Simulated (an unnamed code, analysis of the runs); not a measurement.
# A defect in a wire: (2,2) C nanotube, N in place of one C, part 3 of 3

Wanted: the relaxed defect and the transmission past it, beside the channels of the perfect wire.

unnamed code; DFT PBE, plane waves, PAW; relaxation of a wire's period (the session's first sound run).

So far. Step 4 (Relaxation of the scattering region): The largest force component on a free atom ends at 0.033 eV/Å, under the limit of 0.07. N ends nearest to C at 1.47 Å, C at 1.50 Å and C at 1.50 Å. Step 5 (Transmission between the leads): The transmission at the computed energy nearest the Fermi level is 1.13, with 2 channels a spin open in the lead. The lead's Hamiltonian steps by 17.3 meV, which the program lets pass, though it counts in the error estimate.

### 6. Landauer integrals

This step: Landauer integrals over the computed T(E), interpolated linearly between its energies (analysis of the runs above).

Conductance and thermopower are moments of T(E) over the thermal window; sliding the window along E stands for a gate that leaves T(E) rigid.

Numbers from this step:

```yaml
conductance_at_300_k_interpolated_from_t_e: 1.361 G₀
thermopower_at_300_k: 13.09 μV/K
lorenz_number_over_l0: 1.046
```

T(E) held rigid; rough near sharp steps of T(E). Conductance at 300 K against shift of the leads' level:

```
shift of the leads' level (eV)  conductance at 300 K (G₀)
                        -1.150                      0.955
                        -1.100                      0.943
                        -1.050                      0.928
                        -0.950                      0.879
                        -0.900                      0.838
                        -0.850                      0.779
                        -0.800                      0.692
                        -0.700                      0.402
                        -0.650                      0.224
                        -0.600                      0.106
                        -0.550                      0.119
                        -0.450                      0.454
                        -0.400                      0.640
                        -0.350                      0.801
                        -0.300                      0.937
                        -0.200                       1.16
                        -0.150                       1.30
                        -0.100                       1.47
                        -0.050                       1.52
                         0.050                       1.30
                         0.100                       1.33
                         0.150                       1.36
                         0.200                       1.37
                         0.300                       1.35
                         0.350                       1.31
                         0.400                       1.25
                         0.450                       1.19
                         0.550                       1.66
                         0.600                       1.80
                         0.650                       1.79
                         0.700                       1.77
                         0.800                       1.79
                         0.850                       1.82
                         0.900                       1.87
                         0.950                       1.92
                         1.050                       2.01
                         1.100                       2.04
                         1.150                       2.06
```

T(E) held rigid; rough near sharp steps of T(E). Thermopower at 300 K against shift of the leads' level:

shift of the leads' level (eV), thermopower at 300 K (μV/K) and a bar from the least value:
```
   -1.150        1.6 ###############
   -1.050        2.8 ###############
   -1.000        4.0 ###############
   -0.900        8.7 ################
   -0.850       13.7 #################
   -0.750       37.3 #####################
   -0.650       97.9 ##############################
   -0.600       74.7 ##########################
   -0.500      -95.6 
   -0.450      -61.4 #####
   -0.350      -27.2 ###########
   -0.300      -19.2 ############
   -0.200      -16.1 ############
   -0.100      -12.3 #############
   -0.050        6.2 ################
    0.050        0.4 ###############
    0.100       -2.9 ##############
    0.200       -0.4 ###############
    0.300        2.8 ###############
    0.350        5.5 ################
    0.450       -3.6 ##############
    0.500      -26.6 ###########
    0.600       -4.6 ##############
    0.650        1.5 ###############
    0.750       -0.9 ###############
    0.850       -3.2 ##############
    0.900       -3.7 ##############
    1.000       -3.4 ##############
    1.050       -2.8 ##############
    1.150       -0.6 ###############
```

The two levels move by half the bias each and T(E) is held rigid. The current from the zero-bias T(E) by bias:

```
bias (V)  current from the zero-bias T(E) (μA)
   0.000                                     0
   0.100                                  10.7
   0.200                                  21.7
   0.300                                  32.3
   0.400                                  42.3
   0.500                                  51.9
   0.600                                  61.0
   0.700                                  69.5
   0.800                                  77.3
   0.900                                  84.1
   1.000                                  90.3
   1.100                                  96.8
   1.200                                   104
   1.300                                   112
   1.400                                   120
   1.500                                   128
   1.600                                   138
   1.700                                   148
   1.800                                   158
   1.900                                   168
   2.000                                   179
```

By hand, Mott's formula: S = −(π²k²T/3e) d ln T/dE, and π²k²T/3e = 7.33 μV/K × eV at 300 K. The computed T is 1.83 at -0.050 eV and 1.29 at +0.050 eV, so d ln T/dE ≈ -3.46 per eV and S ≈ 25.3 μV/K, against 13.1 from the integrals. The two differ since ln T is not straight over the thermal window.

The thermopower is 13.1 μV/K. The Lorenz ratio is 1.05, where the Wiedemann-Franz law gives 1. Moving the level by up to 0.1 eV either way gives -12 to 13 μV/K.

### 7. Outcome

* conductance, N in place of one C: 1.36 G₀
* thermopower, N in place of one C: 13.1 μV/K

What this shows: Summed over the computed window, 69 % of the lead's open channels pass the defect; the conductance at 300 K is 1.36 G₀. The energy step of 0.05 eV was too wide for the program's own thermal average, so the values at 300 K come from a linear interpolation of T(E) and are rough where T(E) is steep. Transport is coherent and elastic here: the atoms are frozen, so scattering by vibrations plays no part. The free region is short: held atoms still bear up to 0.4 eV/Å after a relaxation. A cutoff under the files' recommended one was taken to save time; its effect on T(E) was not tested here. A cell with an odd number of electrons ran without spin; a level of the scatterer near the Fermi level could split if spin were allowed.

Wall times in the study that this comes from, which may hold more runs than are used here (unnamed code), all on 8 threads of Arm Neoverse V2, shared host:

| run | level | formula | atoms | k-mesh | cutoff | wall time |
| --- | --- | --- | --- | --- | --- | --- |
| cell relaxation | PBE | C | 8 | 1×1×33 | 420 eV | 25 s |
| SCF and transmission | PBE | C | 8 | 1×1×31 | 340 eV | 52 s |
| relaxation of atoms | PBE, spin-polarised | C71N | 72 | 1×1×1 | 340 eV | 97 s |
| SCF, transmission and DOS | PBE | C71N | 72 | 1×1×4 | 340 eV | 3.3 min |

[Logs are printed without paths, hosts, clocks, repeated set-up lines and the standing remarks that a program may print on its own settings, such as how far it seeks lower states.]

[Hosts, paths, dates, database ids (printed as entryN), source tags and the programs' standing remarks are cut or masked in the printed files.]
